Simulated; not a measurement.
# Site preference of Al in place of Si in amorphous Si0.8Ge0.2 (114 atoms), part 2 of 3

Aim: make Al in place of Si at several sites of amorphous Si0.8Ge0.2 (114 atoms), relax each, and compare their energies.

Kohn-Sham DFT, PBE, PAW (set soft_1), plane waves.

The cell: 91 Si and 23 Ge. The quench rate of 50 K/ps is many orders above laboratory rates. The network of bonds at the start is that of the classical potential that made the cell. Only the Γ point is sampled, in a cell whose shortest periodic width is 13 Å.

So far. Step 2 (Single point at the start): The r.m.s. force at the start is 0.25 eV/Å. Step 3 (Relaxation): The relaxation converged after 13 steps, 3.70 eV below its start, with a largest force component of 0.029 eV/Å.

### Step 4. Single point at the relaxed geometry

The electronic structure is read at the final geometry, in a run of its own.

File input.yaml:

```yaml
crystal:
  lattice:
    - [13.4349, 0.0, 0.0]
    - [0.0, 13.4349, 0.0]
    - [0.0, 0.0, 13.4349]
  atoms:
    - { symbol: Si, position: [0.78749, 0.74737, 0.65442] }
    - { symbol: Si, position: [0.62123, 0.01072, 0.14961] }
    - { symbol: Si, position: [0.86543, 0.84122, 0.79123] }
    - { symbol: Si, position: [0.79133, 0.48049, 0.50586] }
    - { symbol: Si, position: [0.46707, 0.6607, 0.59128] }
    - { symbol: Si, position: [0.2683, 0.3779, 0.18018] }
    [... 102 atom lines left out ...]
    - { symbol: Ge, position: [0.77958, 0.50899, 0.02203] }
    - { symbol: Ge, position: [0.89632, 0.29407, 0.5302] }
    - { symbol: Ge, position: [0.49401, 0.7368, 0.27279] }
    - { symbol: Ge, position: [0.94696, 0.53586, 0.1065] }
    - { symbol: Ge, position: [0.95049, 0.08347, 0.74362] }
    - { symbol: Ge, position: [0.57625, 0.10788, 0.61574] }
kpoints:
  mp_grid: { grid: [1, 1, 1] }
hamiltonian:
  xc: pbe
  pseudopotentials: { kind: paw, paw: { folder: soft_1 } }
scf:
  occupations: { method: gaussian, width: 0.025 }
output:
  forces: true
  stress: true
  populations: true
  dos:
    method: { smearing: { sigma: 0.15 } }
    de: 0.1
    projected: { site_lists: { Ge: [Ge], Si: [Si] } }
  eigenvalues: true
  write_density: true
  write_potential: true
  volumetric_format: npy
  elf: true
```

Started as:

```
> dft run input.yaml --threads 4 --pin off --max-ram 15872MiB --backend cpu --events-out ev --progress --plain --runs-dir out
```

Numbers of over 12 decimals in the logs are rounded to 6 here.

What it wrote:

```text
[...]
Crystal: 114 atoms, lattice volume = 2424.953 Å³
Basis set: ecut = 420 eV, 47401 PW (Γ), exchange–correlation on 180×180×180 points (8 copies of the dense FFT grid, shifted against one another)
Bands: 457, of which v1, the nominal top of the filled ones, is band 343 counted from 1 (342 counted from 0)
Symmetry: 1 space group operations
[...]
k-points: 1
[...]
SCF iter   1: F=—  HF=-156624.109123 eV  |F-HF|=—  |Δ(HF+E_count)|=         —  Δρ=3.92e-2  dr2=5.67e1  ethr=3.10e-3  ⟨swp⟩=6.0  Hψ=1963  notcnv=0  defer=67
[...]
SCF iter  12: F=-156613.273168 eV  HF=-156613.273168 eV  |F-HF|=2.75e-8  |Δ(HF+E_count)|=   2.78e-7  Δρ=6.78e-7  dr2=2.87e-8  ethr=1.46e-11  ⟨swp⟩=20.0  Hψ=4120  notcnv=0
SCF 1 converged in 12 iterations: F = -156613.273168 eV  dr2 = 2.87e-8
[...]
SCF converged after 12 iterations
Free energy (F): -156613.273168 eV
[...]
Internal energy: -156613.273166 eV  (E = F + TS)
E sigma→0 (E₀):  -156613.273167 eV
Entropy (-TS):   -0.000003 eV (-0.000 meV/atom)
Fermi energy:    6.487614 eV
[...]
--- Forces (eV/Å), atoms counted from 1 ---
  atom   1  Si    -0.00718634    -0.01603329     0.00238468
  atom   2  Si     0.01169818    -0.00194045     0.00480655
  atom   3  Si     0.02413128    -0.00473350    -0.00682925
  atom   4  Si     0.00513088    -0.00583554    -0.00243627
  atom   5  Si     0.00520817    -0.00427507    -0.00355995
  atom   6  Si     0.00686331    -0.00606093    -0.00078181
  atom   7  Si     0.00291823     0.00931908     0.00362686
  atom   8  Si    -0.00595154    -0.00648824    -0.00941127
  atom   9  Si    -0.01862361     0.01209509     0.00354594
  atom  10  Si     0.01688022    -0.01391651    -0.00985830
  atom  11  Si     0.02531561     0.00015353    -0.00697959
  atom  12  Si     0.00291682     0.00379761    -0.00262806
  atom  13  Si     0.01497346    -0.01224105     0.01223456
  atom  14  Si    -0.01103398     0.00030882    -0.01057348
[...]
atom 113  Ge     0.00468139     0.00008806     0.01307060
  atom 114  Ge     0.00052765     0.00004634    -0.00239470
  max |Σ_I F_I| component: 1.88e-5 eV/Å
--- Stress (GPa, compression-positive) ---
       -0.496252      -1.512225      -0.639374
       -1.512225      -1.598166       1.025556
       -0.639374       1.025556      -1.639929
  P = ⅓ Tr σ = -1.2448 GPa (-12.448 kbar)
--- Band table (eV) ---
[...]
--- Löwdin populations: 114 sites ---
  site symbol       q [e]
     0     Si      3.9163
     1     Si      3.9267
     2     Si      3.9159
[...]
113     Ge     14.0546
  spilling = 0.007352 (of n_electrons = 686.000000)
```

It took 46 s on 4 threads of Arm Neoverse V2, shared host; peak memory 3.1 GiB.

The run gave:

* free energy: -156613.2732 eV
* free energy per atom: -1373.8006 eV/atom
* SCF cycles: 12
* pressure: -1.245 GPa
* r.m.s. force component: 0.00835 eV/Å
* longest force: 0.03358 eV/Å
* Fermi energy: 6.488 eV
* gap (highest filled to lowest empty level): 0.1527 eV
* spilling of the projection: 0.007352

Löwdin charges by element and coordination (they lack the spilled electrons, 0.044 e an atom on average):

| element | coordination | atoms | mean charge (e) | spread | least | most |
| --- | --- | --- | --- | --- | --- | --- |
| Ge | all | 23 | -0.0257 | 0.0292 | -0.0624 | 0.0433 |
| Ge | 3 | 1 | 0.0308 | 0 | 0.0308 | 0.0308 |
| Ge | 4 | 22 | -0.0283 | 0.0272 | -0.0624 | 0.0433 |
| Si | all | 91 | 0.0619 | 0.0287 | 0.0035 | 0.137 |
| Si | 4 | 80 | 0.0594 | 0.0286 | 0.0035 | 0.137 |
| Si | 5 | 11 | 0.0801 | 0.0217 | 0.049 | 0.118 |

Density of states as counts of states in windows of 1 eV (from the Fermi level), total and the larger projections:

| from (eV) | to (eV) | total | Si p | Si s | Ge p | Ge s |
| --- | --- | --- | --- | --- | --- | --- |
| -14 | -13 | 0.0 | 0.0 | 0.0 | 0.0 | 0.0 |
| -13 | -12 | 2.4 | 0.1 | 1.6 | 0.0 | 0.6 |
| -12 | -11 | 21.0 | 4.0 | 11.3 | 1.0 | 4.5 |
| -11 | -10 | 27.4 | 6.3 | 14.4 | 1.5 | 5.0 |
| -10 | -9 | 32.8 | 8.1 | 16.8 | 1.9 | 5.9 |
| -9 | -8 | 37.1 | 10.5 | 18.7 | 2.3 | 5.3 |
| -8 | -7 | 26.2 | 9.2 | 12.1 | 2.1 | 2.7 |
| -7 | -6 | 29.5 | 12.1 | 11.8 | 2.6 | 2.8 |
| -6 | -5 | 31.6 | 15.0 | 10.8 | 3.5 | 2.1 |
| -5 | -4 | 36.6 | 23.5 | 6.1 | 5.4 | 1.2 |
| -4 | -3 | 59.0 | 43.2 | 4.4 | 9.8 | 1.0 |
| -3 | -2 | 64.6 | 47.6 | 3.8 | 11.5 | 0.9 |
| -2 | -1 | 59.2 | 42.6 | 2.9 | 11.9 | 0.7 |
| -1 | 0 | 29.4 | 19.4 | 2.3 | 6.0 | 0.6 |
| 0 | 1 | 31.1 | 16.9 | 5.5 | 4.7 | 1.5 |
| 1 | 2 | 55.0 | 29.0 | 9.6 | 7.4 | 2.4 |
| 2 | 3 | 70.5 | 37.5 | 10.4 | 9.1 | 2.0 |

Between -26 and -14 eV lie 230 more states.

The levels nearest the highest filled one (over half full), pooled over k-points and spins:

| level less the highest filled one (eV) | occupation |
| --- | --- |
| -0.417 | 2 |
| -0.337 | 2 |
| -0.279 | 2 |
| -0.196 | 2 |
| -0.0695 | 2 |
| 0 | 2 |
| 0.153 | 0 |
| 0.219 | 0 |
| 0.337 | 0 |
| 0.374 | 0 |
| 0.452 | 0 |
| 0.493 | 0 |

Valence density in the ab plane at fractional z = 0.426, with atoms of Si and Ge within 0.2 Å of it. It is the smooth field of the valence electrons, not physical close to the nuclei.

Ten steps, logarithmic in the rise over the least value, from '0' (0 e/Å³) to '9' (28 e/Å³), each cell a mean:
```
11111111111000111110000000000000000111
11100011111111111000000000000000001112
10000001111111110000000000011111111111
10000001111111000000000001111111211111
00000000111110000000000001111111111111
00000000111100000000000000111111111110
00000000111000000000000000111110000000
00000001111000000113431111111100000100
00000001121100000138973221111110011111
11000011111100000137862111111110111111
11111111111110000112221111111111111111
11111111111111111112211000011111111111
11111100011111111111111100001111100000
01111100011111122211122111111100000000
11111100011111111111111111111000000000
11111111111111000000011111110000000001
11111111111100000000000112211000000001
11111000111000000000000011111000000000
00000000011110000000000001111111110000
00000000113431100000000000112366421000
00000000124642111100000000011489621000
11000001112221111111000000001245311111
11111111111100111111100000000011100111
11122111110000011111000000000000000111
```
Columns run along a (13.4 Å), rows up along b (13.4 Å). Atoms in or near the plane, at fractional coordinates: Si at (0.06, 0.33), Si at (0.92, 0.85), Si at (0.93, 0.57), Si at (0.28, 0.86), Si at (0.01, 0.01), Si at (0.71, 0.62), Si at (0.34, 0.44), Ge at (0.53, 0.63), Ge at (0.81, 0.14).

Electrostatic potential energy in the ab plane at fractional z = 0.426, with atoms of Si and Ge within 0.2 Å of it. With pseudopotentials it is smooth inside the atoms' cores, unlike the true potential.

Ten even steps from '0' (-29 eV) to '9' (10 eV), each cell a mean:
```
11378755688999888899999999999999999862
77899988765578888899999999999999988777
89999998502127899999999999988899841126
89999998503116999999999999753368712403
89999999854468999999999998610037741126
99999999988899999999999999742258988789
99999999888999999998889999888889999999
99999999888999999864446886335799999999
99999998656899999734434761240489986557
79999985102689999743335772121589840212
78878885213689999976568987656889840311
87545888777877889875578999998888875346
87656899997411167610027899998878999999
98888999997113047610026877889889999999
74336899988522378865577622479999999999
30421788778888899999998621479999999998
41212788778999999999999876789999999998
86567999888999999999999987778999999999
99999999987788999999999987778877789999
99999999863336899999999999887433368999
99999999853335888889999999996344348999
88899999875457875347899999998543478998
22588877788889873116899999999888899873
42168632589999987668999999999999999840
```
Columns run along a (13.4 Å; values clipped at the 3rd and 97th percentile), rows up along b (13.4 Å). Atoms in or near the plane, at fractional coordinates: Si at (0.06, 0.33), Si at (0.92, 0.85), Si at (0.93, 0.57), Si at (0.28, 0.86), Si at (0.01, 0.01), Si at (0.71, 0.62), Si at (0.34, 0.44), Ge at (0.53, 0.63), Ge at (0.81, 0.14).

Filled and empty levels are parted by 0.153 eV (at Γ alone); a semilocal functional tends to put such gaps too low. In a disordered cell it changes from sample to sample, and tail or defect levels can set it. Mean Löwdin charges: Ge -0.03, Si +0.06 e (they miss 0.74 % of the electrons, so they add up to more than the cell's charge). Charges this small depend on the projection, at times even in sign. Within 0.4 eV of the Fermi level the largest share is Si p (62 % of the projected weight).

### Step 5. Al on a site of Si, site Si38

The site has 4 bonded neighbours (Si4) at 2.40 Å on average, by cutoffs that count no bonds between two metal atoms or like ions. The change is made in the relaxed cell and the atoms are relaxed again.

input.yaml, the sections that differ from step 4:

```yaml
crystal:
  lattice:
    - [13.4349, 0.0, 0.0]
    - [0.0, 13.4349, 0.0]
    - [0.0, 0.0, 13.4349]
  atoms:
    [... atom lines 1 to 34 left out ...]
    - { symbol: Si, position: [0.7335, 0.02973, 0.55776] }
    - { symbol: Si, position: [0.11632, 0.22712, 0.58755] }
    - { symbol: Si, position: [0.34108, 0.66517, 0.20816] }
    - { symbol: Al, position: [0.27061, 0.28499, 0.98368] }
    - { symbol: Si, position: [0.34741, 0.36695, 0.60098] }
    - { symbol: Si, position: [0.20762, 0.80682, 0.57761] }
    - { symbol: Si, position: [0.93202, 0.57196, 0.43417] }
    [... atom lines 42 to 114 left out ...]
output:
  forces: true
  eigenvalues: true
relax:
  f_tol: 0.05
  max_steps: 90
# kpoints, hamiltonian, scf: as in step 4
```

What it wrote:

```text
[...]
Crystal: 114 atoms, lattice volume = 2424.953 Å³
Basis set: ecut = 420 eV, 47401 PW (Γ), exchange–correlation on 180×180×180 points (8 copies of the dense FFT grid, shifted against one another)
Bands: 457, of which v1, the nominal top of the filled ones, is band 343 counted from 1 (342 counted from 0)
Symmetry: 1 space group operations
[...]
k-points: 1
[...]
SCF iter   1: F=—  HF=-156526.115443 eV  |F-HF|=—  |Δ(HF+E_count)|=         —  Δρ=3.93e-2  dr2=6.07e1  ethr=3.10e-3  ⟨swp⟩=6.0  Hψ=1945  notcnv=0  defer=69
[...]
SCF iter   9: F=—  HF=-156514.811026 eV  |F-HF|=—  |Δ(HF+E_count)|=   1.47e-4  Δρ=1.48e-5  dr2=1.23e-5  ethr=9.12e-9  ⟨swp⟩=15.0  Hψ=2971  notcnv=0
SCF iter  10: F=-156514.811040 eV  HF=-156514.811043 eV  |F-HF|=3.45e-6  |Δ(HF+E_count)|=   1.72e-5  Δρ=7.97e-6  dr2=2.50e-6  ethr=1.80e-9  ⟨swp⟩=4.0  Hψ=1877  notcnv=0
SCF 1 converged in 10 iterations: F = -156514.811040 eV  dr2 = 2.50e-6
[...]
relax step   1: F+E_penalty+E_count = -156514.81103951 eV  Δ(F+E_penalty+E_count) = +0.000e0 eV  max|allowed force component| = 8.090e-1 eV/Å  Δτ_max = 0.0000 Å  (10 SCF iters, dr2 threshold 6.25e-5 eV, accepted)
[...]
relax step   2: F+E_penalty+E_count = -156515.04665951 eV  Δ(F+E_penalty+E_count) = -2.356e-1 eV  max|allowed force component| = 3.476e-1 eV/Å  Δτ_max = 0.0909 Å  (7 SCF iters, dr2 threshold 4.09e-5 eV, accepted)
[...]
relax step   3: F+E_penalty+E_count = -156515.10851633 eV  Δ(F+E_penalty+E_count) = -6.186e-2 eV  max|allowed force component| = 7.201e-2 eV/Å  Δτ_max = 0.0820 Å  (8 SCF iters, dr2 threshold 7.55e-6 eV, accepted)
relax step   4: F+E_penalty+E_count = -156515.11739325 eV  Δ(F+E_penalty+E_count) = -8.877e-3 eV  max|allowed force component| = 5.894e-2 eV/Å  Δτ_max = 0.0263 Å  (12 SCF iters, accepted)
relax step   5: F+E_penalty+E_count = -156515.12592265 eV  Δ(F+E_penalty+E_count) = -8.529e-3 eV  max|allowed force component| = 6.414e-2 eV/Å  Δτ_max = 0.0388 Å  (13 SCF iters, accepted)
relax step   6: F+E_penalty+E_count = -156515.13795679 eV  Δ(F+E_penalty+E_count) = -1.203e-2 eV  max|allowed force component| = 5.960e-2 eV/Å  Δτ_max = 0.0919 Å  (10 SCF iters, dr2 threshold 2.76e-6 eV, accepted)
relax step   7: F+E_penalty+E_count = -156515.14727337 eV  Δ(F+E_penalty+E_count) = -9.317e-3 eV  max|allowed force component| = 5.338e-2 eV/Å  Δτ_max = 0.0953 Å  (9 SCF iters, dr2 threshold 3.07e-6 eV, accepted)
relax step   8: F+E_penalty+E_count = -156515.15773069 eV  Δ(F+E_penalty+E_count) = -1.046e-2 eV  max|allowed force component| = 6.959e-2 eV/Å  Δτ_max = 0.1013 Å  (12 SCF iters, accepted)
relax step   9: F+E_penalty+E_count = -156515.17150215 eV  Δ(F+E_penalty+E_count) = -1.377e-2 eV  max|allowed force component| = 1.387e-1 eV/Å  Δτ_max = 0.1221 Å  (9 SCF iters, dr2 threshold 3.88e-6 eV, accepted)
relax step  10: F+E_penalty+E_count = -156515.18661070 eV  Δ(F+E_penalty+E_count) = -1.511e-2 eV  max|allowed force component| = 1.315e-1 eV/Å  Δτ_max = 0.1008 Å  (8 SCF iters, dr2 threshold 1.92e-5 eV, accepted)
relax step  11: F+E_penalty+E_count = -156515.19585412 eV  Δ(F+E_penalty+E_count) = -9.243e-3 eV  max|allowed force component| = 1.405e-1 eV/Å  Δτ_max = 0.0815 Å  (8 SCF iters, dr2 threshold 1.55e-5 eV, accepted)
relax step  12: F+E_penalty+E_count = -156515.20557144 eV  Δ(F+E_penalty+E_count) = -9.717e-3 eV  max|allowed force component| = 5.130e-2 eV/Å  Δτ_max = 0.0637 Å  (7 SCF iters, dr2 threshold 1.77e-5 eV, accepted)
[...]
relax step  13: F+E_penalty+E_count = -156515.20856187 eV  Δ(F+E_penalty+E_count) = -2.990e-3 eV  max|allowed force component| = 3.677e-2 eV/Å  Δτ_max = 0.0166 Å  (9 SCF iters, accepted)
SCF converged after 9 iterations
Free energy (F): -156515.208562 eV
[...]
Internal energy: -156515.194457 eV  (E = F + TS)
E sigma→0 (E₀):  -156515.201510 eV
Entropy (-TS):   -0.014105 eV (-0.124 meV/atom)
Fermi energy:    6.512710 eV
[...]
Σ components = -156515.208562   (vs F -156515.208562, Δ=0.00e0)
--- Forces (eV/Å), atoms counted from 1 ---
  atom   1  Si    -0.00759273    -0.00363437     0.00619916
  atom   2  Si    -0.00294855    -0.00983635    -0.00210625
  atom   3  Si     0.02085570    -0.01799219     0.00272968
  atom   4  Si    -0.00404402     0.01611675    -0.00047888
[...]
atom 114  Ge     0.01014346     0.00883216     0.00145107
  max |Σ_I F_I| component: 9.36e-6 eV/Å
--- Band table (eV) ---
[...]
--- Relaxed structure (13 steps of the walk, 13 accepted, 0 SCFs on fresh bases) ---
  F+E_penalty+E_count = -156515.20856187 eV   max|allowed force component| = 3.677e-2 eV/Å
  atoms:
    - { symbol: Si, position: [0.789311, 0.745631, 0.653522] }
    - { symbol: Si, position: [0.620620, 0.011454, 0.151280] }
    - { symbol: Si, position: [0.870612, 0.839015, 0.792655] }
    - { symbol: Si, position: [0.790555, 0.491993, 0.494951] }
[...]
- { symbol: Ge, position: [0.574488, 0.113294, 0.618312] }
```

Elapsed: 6.6 min, on 4 threads; peak memory 3.2 GiB; 26 min of CPU time.

The relaxation converged after 13 steps, 0.398 eV below its start, with a largest force component of 0.037 eV/Å.

[end of part 2 of 3]

[Logs are printed without paths, hosts, clocks, repeated set-up lines and the standing remarks that a program may print on its own settings, such as how far it seeks lower states.]

[Hosts, paths, dates, database ids (printed as entryN), source tags and the programs' standing remarks are cut or masked in the printed files.]
